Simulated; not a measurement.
# The 1T-SbSBr monolayer under a gate

Aim: charge, voltage and capacitance of the 1T-SbSBr monolayer in a field-effect set-up.

Program: an electronic-structure code. Level of theory: plane-wave DFT, PBE-D3(BJ), built-in PAW. Results are calculated unless marked as measured.

### Step 1. The starting structure

The cell holds 3 atoms: 1 Br, 1 Sb and 1 S. Cell: a = 4.056 Å, b = 4.056 Å, c = 36.602 Å, α = 90.0°, β = 90.0°, γ = 120.0°. Vacuum lies along c.

### Step 2. Relaxing the slab

The starting cell is a guess, so the in-plane lattice and the atoms are relaxed first, with the slab cut off from its images along the normal.

Contents of input.yaml:

```yaml
crystal:
  lattice:
    - [4.05625, 0.0, 0.0]
    - [-2.028125, 3.5128155441, 0.0]
    - [0.0, 0.0, 36.6017541663]
  atoms:
    - { symbol: Br, position: [0.6666666667, 0.3333333333, 0.4617265042] }
    - { symbol: Sb, position: [0.0, 0.0, 0.505202869] }
    - { symbol: S, position: [0.3333333333, 0.6666666667, 0.5382734958] }
  periodic: [true, true, false]
kpoints:
  mp_grid: { grid: [12, 12, 1] }
hamiltonian:
  xc: pbe
  dispersion: d3bj
scf:
  occupations: { method: fermi_dirac, width: 0.05 }
  convergence: { dr2_threshold: 1.0e-09 }
relax:
  f_tol: 0.004
  max_steps: 90
  cell: {}
output:
  write_potential: true
  write_density: true
  volumetric_format: npy
```

Launch:

```sh
$ dft run input.yaml --threads 4 --pin off --max-ram 6144MiB --backend cpu --events-out ev --progress --plain --runs-dir out
```

Numbers of over 12 decimals in the logs are rounded to 6 here.

The log of the run:

```text
Warning: relax.cell: scf.convergence.dr2_threshold = 1e-9 eV is looser than the 1.83055291896e-10 eV advised for a relaxation that steers and ends on the stress (1e-10 eV for each atom of the cell: 3, times the square of relax.cell.stress_2d_tol = 0.05 N/m over 12.8 Å (the atoms' height at the walk's start and 5 Å past either face), 3.906e-2 GPa, over a crystal's default 0.05). What an SCF threshold leaves in a stress goes as its square root, and in the free energy as the threshold itself, and one threshold admits the most on a small cell: [figures from the program's tests cut] Set scf.convergence.dr2_threshold to 1.83055291896e-10 eV or tighter. [rest of the remark cut]
Engine: dft, aarch64-unknown-linux-gnu
Pseudopotentials: kind: paw
Pseudopotential: Br, paw, valence charge 7, recommended cutoff 420 eV (normal), Br.paw
Pseudopotential: Sb, paw, valence charge 15, recommended cutoff 420 eV (normal), Sb.paw
Pseudopotential: S, paw, valence charge 6, recommended cutoff 420 eV (normal), S.paw
Functional definition: PBE
  parameter kappa = 0.804
  parameter beta = 0.066725
  exchange = pbe_x(kappa = kappa, mu = beta*pi^2/3)
  correlation = pbe_c(beta = beta)
Crystal: 3 atoms, lattice volume = 521.533 Å³
Basis set: ecut = 420 eV, 10203 PW (Γ), exchange–correlation on 60×60×500 points (8 copies of the dense FFT grid, shifted against one another)
Bands: 18, of which v1, the nominal top of the filled ones, is band 14 counted from 1 (13 counted from 0)
Symmetry: 6 space group operations
Space group: P3m1 (ITA 156), of the structure as read, at distance tolerance 8.0e-5 Å
k-points: 19 of 144 (time reversal used)
Non-local potential: Br, projectors of the file, l = 0: 2, l = 1: 2, l = 2: 2
Non-local potential: Sb, projectors of the file, l = 0: 2, l = 1: 2, l = 2: 2, l = 3: 2
Non-local potential: S, projectors of the file, l = 0: 2, l = 1: 2, l = 2: 2
PAW form: soft (Blöchl's): semilocal exchange-correlation on the pseudo side does not see the compensation charge
PAW one-centre angular grid: Br, 110 points (default); XC on 64 Gauss nodes
PAW one-centre angular grid: Sb, 590 points (default); XC on 64 Gauss nodes
PAW one-centre angular grid: S, 110 points (default); XC on 64 Gauss nodes
Initial density: superposition of atomic densities (neutral atoms: chi_scale 0, normalization atom), corrected by the library's trained network
Initial wavefunctions: pseudopotential atomic-orbital guess
Functional: x = pbe(κ = 0.804, μ = 0.219515), c = pbe(β = 0.066725)
SCF iter   1: F=—  HF=-10171.277397 eV  |F-HF|=—  |Δ(HF+E_count)|=         —  Δρ=7.84e-4  dr2=1.14e-2  ethr=1.77e-3  ⟨swp⟩=16.5  Hψ=3273  notcnv=0
preconditioner: auto → Resta (q_TF=auto, 1.676 Å⁻¹)  ε∞=1.5  [insulator: Δε(μ)=0.727 eV  Ē_g=9.713 eV  σ=0.050 eV  W_gap=1.00  n_scr=18 (ndim 8)  ℏωp=6.9 eV  f_vac=0.816  D(μ)=0.00/eV (n_scr^D=0)  ε∞_Penn≈1.5  vacuum switching on, ρ_ref=6.8e-3 e/Å³]
SCF iter   2: F=—  HF=-10171.277495 eV  |F-HF|=—  |Δ(HF+E_count)|=   9.80e-5  Δρ=4.16e-4  dr2=1.69e-3  ethr=4.05e-5  ⟨swp⟩=4.0  Hψ=1035  notcnv=0
SCF iter   3: F=—  HF=-10171.277852 eV  |F-HF|=—  |Δ(HF+E_count)|=   3.57e-4  Δρ=2.01e-4  dr2=7.71e-4  ethr=6.03e-6  ⟨swp⟩=3.2  Hψ=663  notcnv=0
SCF iter   4: F=—  HF=-10171.278442 eV  |F-HF|=—  |Δ(HF+E_count)|=   5.89e-4  Δρ=2.65e-4  dr2=3.15e-3  ethr=2.75e-6  ⟨swp⟩=3.5  Hψ=672  notcnv=0  recentre
SCF iter   5: F=—  HF=-10171.278185 eV  |F-HF|=—  |Δ(HF+E_count)|=   2.56e-4  Δρ=5.27e-5  dr2=2.09e-5  ethr=2.75e-6  ⟨swp⟩=2.5  Hψ=515  notcnv=0
SCF iter   6: F=—  HF=-10171.278164 eV  |F-HF|=—  |Δ(HF+E_count)|=   2.17e-5  Δρ=1.94e-5  dr2=1.93e-6  ethr=7.47e-8  ⟨swp⟩=3.1  Hψ=689  notcnv=0
SCF iter   7: F=—  HF=-10171.278152 eV  |F-HF|=—  |Δ(HF+E_count)|=   1.12e-5  Δρ=5.88e-6  dr2=2.03e-7  ethr=6.91e-9  ⟨swp⟩=2.3  Hψ=626  notcnv=0
SCF iter   8: F=—  HF=-10171.278152 eV  |F-HF|=—  |Δ(HF+E_count)|=   3.12e-8  Δρ=1.70e-6  dr2=1.07e-8  ethr=7.24e-10  ⟨swp⟩=2.4  Hψ=624  notcnv=0
SCF iter   9: F=—  HF=-10171.278152 eV  |F-HF|=—  |Δ(HF+E_count)|=   7.12e-8  Δρ=4.11e-7  dr2=1.68e-9  ethr=3.83e-11  ⟨swp⟩=3.1  Hψ=715  notcnv=0
SCF iter  10: F=-10171.278152 eV  HF=-10171.278152 eV  |F-HF|=1.36e-10  |Δ(HF+E_count)|=   2.33e-9  Δρ=8.72e-8  dr2=6.85e-11  ethr=3.57e-12  ⟨swp⟩=11.4  Hψ=2543  notcnv=0
SCF 1 converged in 10 iterations: F = -10171.278152 eV  dr2 = 6.85e-11
  greatest PAW one-centre occupation: 0.996 electrons in one spin orbital (limit 2), on the Sb atom at site 1 (counted from 0), in its partial waves of l = 2
relax step   1: F+E_penalty+E_count = -10171.27815243 eV  Δ(F+E_penalty+E_count) = +0.000e0 eV  max|allowed force component| = 1.641e0 eV/Å  Δτ_max = 0.0000 Å  P = +2.005 N/m  Ω = 521.533 Å³  fix = [c, alpha, beta]  reactions: c +0.000 N/m  (10 SCF iters, accepted)
Crystal: 3 atoms, lattice volume = 523.031 Å³
Basis set: ecut = 420 eV, 10227 PW (Γ), exchange–correlation on 60×60×500 points (8 copies of the dense FFT grid, shifted against one another)
Initial density: handed on by an earlier stage of this run
Initial wavefunctions: those handed on with the density
iter 1 solved again at ethr=1.11e-3 eV; its pass at ethr=3.10e-3 eV (dr2=3.12e-1 eV) is discarded
SCF iter   1: F=—  HF=-10171.596645 eV  |F-HF|=—  |Δ(HF+E_count)|=         —  Δρ=2.74e-3  dr2=3.30e-1  ethr=1.11e-3  ⟨swp⟩=1.7  Hψ=2575  notcnv=0
preconditioner: auto → Resta (q_TF=auto, 1.675 Å⁻¹)  ε∞=1.5  [insulator: Δε(μ)=1.176 eV  Ē_g=9.323 eV  σ=0.050 eV  W_gap=1.00  n_scr=18 (ndim 8)  ℏωp=6.9 eV  f_vac=0.806  D(μ)=0.00/eV (n_scr^D=0)  ε∞_Penn≈1.5  vacuum switching on, ρ_ref=6.3e-3 e/Å³]
SCF iter   2: F=—  HF=-10171.724077 eV  |F-HF|=—  |Δ(HF+E_count)|=   1.27e-1  Δρ=6.20e-3  dr2=1.84e0  ethr=1.11e-3  ⟨swp⟩=5.5  Hψ=1124  notcnv=0  recentre
SCF iter   3: F=—  HF=-10171.557903 eV  |F-HF|=—  |Δ(HF+E_count)|=   1.66e-1  Δρ=1.30e-3  dr2=3.35e-2  ethr=1.11e-3  ⟨swp⟩=5.2  Hψ=896  notcnv=0
SCF iter   4: F=—  HF=-10171.553673 eV  |F-HF|=—  |Δ(HF+E_count)|=   4.23e-3  Δρ=4.03e-4  dr2=6.32e-4  ethr=1.20e-4  ⟨swp⟩=4.1  Hψ=706  notcnv=0  defer=2
SCF iter   5: F=—  HF=-10171.553707 eV  |F-HF|=—  |Δ(HF+E_count)|=   3.32e-5  Δρ=1.55e-4  dr2=1.16e-4  ethr=2.26e-6  ⟨swp⟩=3.5  Hψ=751  notcnv=0
SCF iter   6: F=—  HF=-10171.553722 eV  |F-HF|=—  |Δ(HF+E_count)|=   1.54e-5  Δρ=3.83e-5  dr2=6.70e-6  ethr=4.14e-7  ⟨swp⟩=2.4  Hψ=605  notcnv=0
SCF iter   7: F=—  HF=-10171.553678 eV  |F-HF|=—  |Δ(HF+E_count)|=   4.42e-5  Δρ=1.55e-5  dr2=2.58e-6  ethr=2.39e-8  ⟨swp⟩=3.0  Hψ=735  notcnv=0
SCF iter   8: F=—  HF=-10171.553667 eV  |F-HF|=—  |Δ(HF+E_count)|=   1.13e-5  Δρ=3.56e-6  dr2=7.76e-8  ethr=9.22e-9  ⟨swp⟩=3.2  Hψ=713  notcnv=0
[...]
SCF iter   5: F=—  HF=-10171.562348 eV  |F-HF|=—  |Δ(HF+E_count)|=   1.80e-5  Δρ=3.81e-5  dr2=6.95e-6  ethr=2.35e-7  ⟨swp⟩=3.7  Hψ=731  notcnv=0
SCF iter   6: F=—  HF=-10171.562350 eV  |F-HF|=—  |Δ(HF+E_count)|=   2.59e-6  Δρ=1.43e-5  dr2=6.76e-7  ethr=2.48e-8  ⟨swp⟩=2.7  Hψ=664  notcnv=0
SCF iter   7: F=—  HF=-10171.562338 eV  |F-HF|=—  |Δ(HF+E_count)|=   1.27e-5  Δρ=2.79e-6  dr2=4.33e-8  ethr=2.41e-9  ⟨swp⟩=2.7  Hψ=691  notcnv=0
SCF iter   8: F=—  HF=-10171.562338 eV  |F-HF|=—  |Δ(HF+E_count)|=   1.12e-8  Δρ=7.71e-7  dr2=2.28e-9  ethr=1.55e-10  ⟨swp⟩=2.4  Hψ=652  notcnv=0
SCF iter   9: F=-10171.562338 eV  HF=-10171.562338 eV  |F-HF|=1.20e-10  |Δ(HF+E_count)|=   2.66e-9  Δρ=1.50e-7  dr2=9.52e-11  ethr=3.57e-12  ⟨swp⟩=11.7  Hψ=2575  notcnv=0
SCF 3 converged in 9 iterations: F = -10171.562338 eV  dr2 = 9.52e-11
relax step   3: F+E_penalty+E_count = -10171.56233762 eV  Δ(F+E_penalty+E_count) = -8.671e-3 eV  max|allowed force component| = 2.680e-1 eV/Å  Δτ_max = 0.0521 Å  P = -1.457 N/m  Ω = 522.272 Å³  energy of the carried Pulay correction = -1.495e-5 eV  fix = [c, alpha, beta]  reactions: c -0.000 N/m  (9 SCF iters, accepted)
[...]
relax step   4: F+E_penalty+E_count = -10171.59409398 eV  Δ(F+E_penalty+E_count) = -3.176e-2 eV  max|allowed force component| = 2.294e-2 eV/Å  Δτ_max = 0.0389 Å  P = -0.849 N/m  Ω = 507.779 Å³  energy of the carried Pulay correction = +2.824e-4 eV  fix = [c, alpha, beta]  reactions: c -0.000 N/m  (9 SCF iters, accepted)
[...]
relax step   5: F+E_penalty+E_count = -10171.60695802 eV  Δ(F+E_penalty+E_count) = -1.286e-2 eV  max|allowed force component| = 5.968e-2 eV/Å  Δτ_max = 0.0386 Å  P = +0.010 N/m  Ω = 489.635 Å³  energy of the carried Pulay correction = +6.666e-4 eV  fix = [c, alpha, beta]  reactions: c +0.000 N/m  (10 SCF iters, accepted)
[...]
relax step   6: F+E_penalty+E_count = -10171.60715120 eV  Δ(F+E_penalty+E_count) = -1.932e-4 eV  max|allowed force component| = 5.724e-3 eV/Å  Δτ_max = 0.0050 Å  P = -0.010 N/m  Ω = 490.290 Å³  energy of the carried Pulay correction = +6.525e-4 eV  fix = [c, alpha, beta]  reactions: c -0.000 N/m  (7 SCF iters, accepted)
[...]
relax step   7: F+E_penalty+E_count = -10171.60715605 eV  Δ(F+E_penalty+E_count) = -4.846e-6 eV  max|allowed force component| = 2.416e-4 eV/Å  Δτ_max = 0.0006 Å  P = +0.000 N/m  Ω = 490.222 Å³  energy of the carried Pulay correction = +6.540e-4 eV  fix = [c, alpha, beta]  reactions: c +0.000 N/m  (6 SCF iters, accepted)
Basis set: ecut = 420 eV, 9723 PW (Γ), exchange–correlation on 54×54×500 points (8 copies of the dense FFT grid, shifted against one another)
Initial wavefunctions: pseudopotential atomic-orbital guess (no wavefunctions were taken with the density)
iter 1 solved again at ethr=2.88e-6 eV; its pass at ethr=3.10e-3 eV (dr2=8.07e-4 eV) is discarded
SCF iter   1: F=—  HF=-10171.606541 eV  |F-HF|=—  |Δ(HF+E_count)|=         —  Δρ=1.84e-5  dr2=2.25e-7  ethr=2.88e-6  ⟨swp⟩=4.6  Hψ=4573  notcnv=0
eigensolver tolerance schedule: the retry pair's looser diagonalisation over-reported the residual by 3580.11 of it (diagonalisation noise at an unbounded share of the residual, at the tolerance the schedule requests for it); recorded, not acted on — ethr = c·dr2/N_el stays at c = 1.0e-1
preconditioner: auto → Resta (q_TF=auto, 1.693 Å⁻¹)  ε∞=1.6  [insulator: Δε(μ)=1.458 eV  Ē_g=9.266 eV  σ=0.050 eV  W_gap=1.00  n_scr=18 (ndim 8)  ℏωp=7.1 eV  f_vac=0.801  D(μ)=0.00/eV (n_scr^D=0)  ε∞_Penn≈1.6  vacuum switching on, ρ_ref=6.2e-3 e/Å³]
SCF iter   2: F=—  HF=-10171.606512 eV  |F-HF|=—  |Δ(HF+E_count)|=   2.89e-5  Δρ=1.01e-5  dr2=3.14e-7  ethr=8.05e-10  ⟨swp⟩=5.2  Hψ=1219  notcnv=0
SCF iter   3: F=—  HF=-10171.606513 eV  |F-HF|=—  |Δ(HF+E_count)|=   2.34e-7  Δρ=7.10e-6  dr2=1.16e-6  ethr=8.05e-10  ⟨swp⟩=2.8  Hψ=600  notcnv=0  recentre
SCF iter   4: F=—  HF=-10171.606513 eV  |F-HF|=—  |Δ(HF+E_count)|=   2.35e-8  Δρ=1.17e-6  dr2=2.01e-9  ethr=8.05e-10  ⟨swp⟩=2.7  Hψ=532  notcnv=0
SCF iter   5: F=-10171.606513 eV  HF=-10171.606513 eV  |F-HF|=1.40e-10  |Δ(HF+E_count)|=   3.96e-9  Δρ=4.97e-7  dr2=5.89e-10  ethr=3.57e-12  ⟨swp⟩=17.2  Hψ=3297  notcnv=0
SCF 8 converged in 5 iterations: F = -10171.606513 eV  dr2 = 5.89e-10
relax step   8: F+E_penalty+E_count = -10171.60651254 eV  Δ(F+E_penalty+E_count) = +6.435e-4 eV  max|allowed force component| = 4.128e-4 eV/Å  Δτ_max = 0.0000 Å  P = +0.001 N/m  Ω = 490.222 Å³  fix = [c, alpha, beta]  reactions: c +0.000 N/m  stress off target by 5.92e-4 N/m on what of the cell is left free  SCF on the basis re-selected at this cell (its energy is not comparable with the rows above)  (5 SCF iters)
basis re-selected at this cell: Δ(F+E_penalty+E_count) = +6.435e-4 eV, ΔP = +0.000 N/m vs the last step (what re-selecting the basis moved, of the pressure what is left beyond the Pulay correction that the steps carried, after the strain that the cell walked since its last selection, with what the two solves' SCF thresholds leave and, on support functions, any second-order correction that the steps lacked; it is no measure of the basis error at this ecutwfc). The dense FFT grid was sized anew with the basis: this SCF ran on 27×27×250 points, the steps before it on 30×30×250, so part of this shift can come from that change (see relax.cell in the input reference). [rest of the remark cut]
SCF converged after 5 iterations
Free energy (F): -10171.606513 eV
Harris-Foulkes:  -10171.606513 eV  (|F-HF|=1.40e-10)
Internal energy: -10171.606512 eV  (E = F + TS)
E sigma→0 (E₀):  -10171.606513 eV
Entropy (-TS):   -0.000000 eV (-0.000 meV/atom)
Fermi energy:    -5.337936 eV
--- Per-component energies (eV) ---
  E_band       = -559.774716
  E_kinetic    = 444.018525
  E_local      = -42762.951193  (includes V_loc(G=0)·N_el)
  E_nonlocal   = 459.493583
  E_hartree    = 21045.673271
  E_xc         = -498.835742
  E_vxc        = -285.417615  (∫ρ·V_xc dr)
  E_paw        = -7419.724989  (= ΣΔE_a)
  E_vpaw       = -506.265615  (= ΣTr[D̂ρ^β])
  E_aug_tail   = -0.000000  (compensation charges beyond the density's cutoff)
  E_ewald      = 18561.411073
  E_disp       = -0.691040  (pairwise vdW)
  E_smearing   = -0.000000  (= −TS)
  E_closure    = 0.000000  (closes the sum)
  Σ components = -10171.606513   (vs F -10171.606513, Δ=0.00e0)
--- Forces (eV/Å), atoms counted from 1 ---
  atom   1  Br     0.00000000     0.00000000    -0.00015709
  atom   2  Sb     0.00000000     0.00000000    -0.00025762
  atom   3  S     -0.00000000    -0.00000000     0.00041181
  max |Σ_I F_I| component: 2.90e-6 eV/Å
--- 2D stress c σ (N/m, compression-positive) ---
        0.000592      -0.000000       0.000000
       -0.000000       0.000592       0.000000
        0.000000       0.000000       0.000000
  P = ½ c Tr σ = 0.0006 N/m
--- Band table (eV; the first three rows and the last of 19) ---
  k-point 0: bands = [... 10 lower, -7.9325, -7.4369, -7.4369, -6.6351, -4.6889, -3.5491, -3.5491, -0.5049]
  k-point 1: bands = [... 10 lower, -8.0814, -7.6764, -7.4155, -6.3579, -4.4165, -3.5863, -3.4335, -0.4064]
  k-point 2: bands = [... 10 lower, -8.3601, -7.9693, -7.4274, -6.1507, -4.1330, -3.2721, -3.1571, -0.2397]
  k-point 18: bands = [... 10 lower, -9.8488, -8.1247, -7.9226, -6.4976, -2.9889, -2.6159, -2.0377, 1.3595]
  the weakly bound empty levels are not read free of the cell's end (no_gap_told)
--- Relaxed structure (7 steps of the walk, 7 accepted, 1 SCFs on fresh bases) ---
  F+E_penalty+E_count = -10171.60651254 eV   max|allowed force component| = 4.128e-4 eV/Å   (the final SCF, on the basis selected at the relaxed cell)
  cell:  # Å, volume = 490.2224 Å³
    - [3.932605, 0, 0]
    - [-1.966302, 3.405736, 0]
    - [0, 0, 36.6017541663]
  atoms:
    - { symbol: Br, position: [0.666667, 0.333333, 0.453522] }
    - { symbol: Sb, position: [9.867758585083867e-19, 0, 0.506680] }
    - { symbol: S, position: [0.333333, 0.666667, 0.545000] }
```

Run time: 45 s. Hardware: 4 threads of Arm Neoverse V1, shared host; peak memory 0.8 GiB; 2.9 min of CPU time.

The steps of the relaxation:

| step | energy less that of the first step (eV) | largest force component (eV/Å) | volume (Å³) |
| --- | --- | --- | --- |
| 1 | 0.0000 | 1.6410 | 521.53 |
| 2 | -0.2755 | 0.2681 | 523.03 |
| 3 | -0.2842 | 0.2680 | 522.27 |
| 4 | -0.3159 | 0.0229 | 507.78 |
| 5 | -0.3288 | 0.0597 | 489.64 |
| 6 | -0.3290 | 0.0057 | 490.29 |
| 7 | -0.3290 | 0.0002 | 490.22 |
| 8* | -0.3284 | 0.0004 | 490.22 |

Relaxation steps marked * repeat the geometry before them on a plane-wave basis chosen anew for their cell, so energy and pressure can jump there.

Forces are held to the 6 operations that the run works with; a distortion that breaks them can't arise in this run.

| cell as run | before | after | change |
| --- | --- | --- | --- |
| a (Å) | 4.056 | 3.933 | -3.0 % |
| b (Å) | 4.056 | 3.933 | -3.0 % |

The atoms that moved most (Å, along periodic axes as changes of fractional coordinates times the final cell, across vacuum about the mean position):

| atom | dx | dy | dz | length |
| --- | --- | --- | --- | --- |
| Br1 | 0.000 | 0.000 | -0.300 | 0.300 |
| S3 | 0.000 | 0.000 | 0.246 | 0.246 |
| Sb2 | 0.000 | 0.000 | 0.054 | 0.054 |

The relaxed structure:

```xyz
3
Lattice="3.9326 0.0000 0.0000 -1.9663 3.4057 0.0000 0.0000 0.0000 36.6018" Properties=species:S:1:pos:R:3
Br    1.9663    1.1352   16.5997
Sb    0.0000    0.0000   18.5454
S     0.0000    2.2705   19.9480
```

The lattice constant a goes from 4.056 to 3.933 Å.

(Part 1 of 4 ends here.)

[Logs are printed without paths, hosts, clocks, repeated set-up lines and the standing remarks that a program may print on its own settings, such as how far it seeks lower states.]

[Hosts, paths, dates, database ids (printed as entryN), source tags and the programs' standing remarks are cut or masked in the printed files.]

[Maps of the electrostatic potential energy from the program leave out the sawtooth potential of an applied field or a dipole correction, so their vacuum need not be flat; planar profiles and work functions include it.]
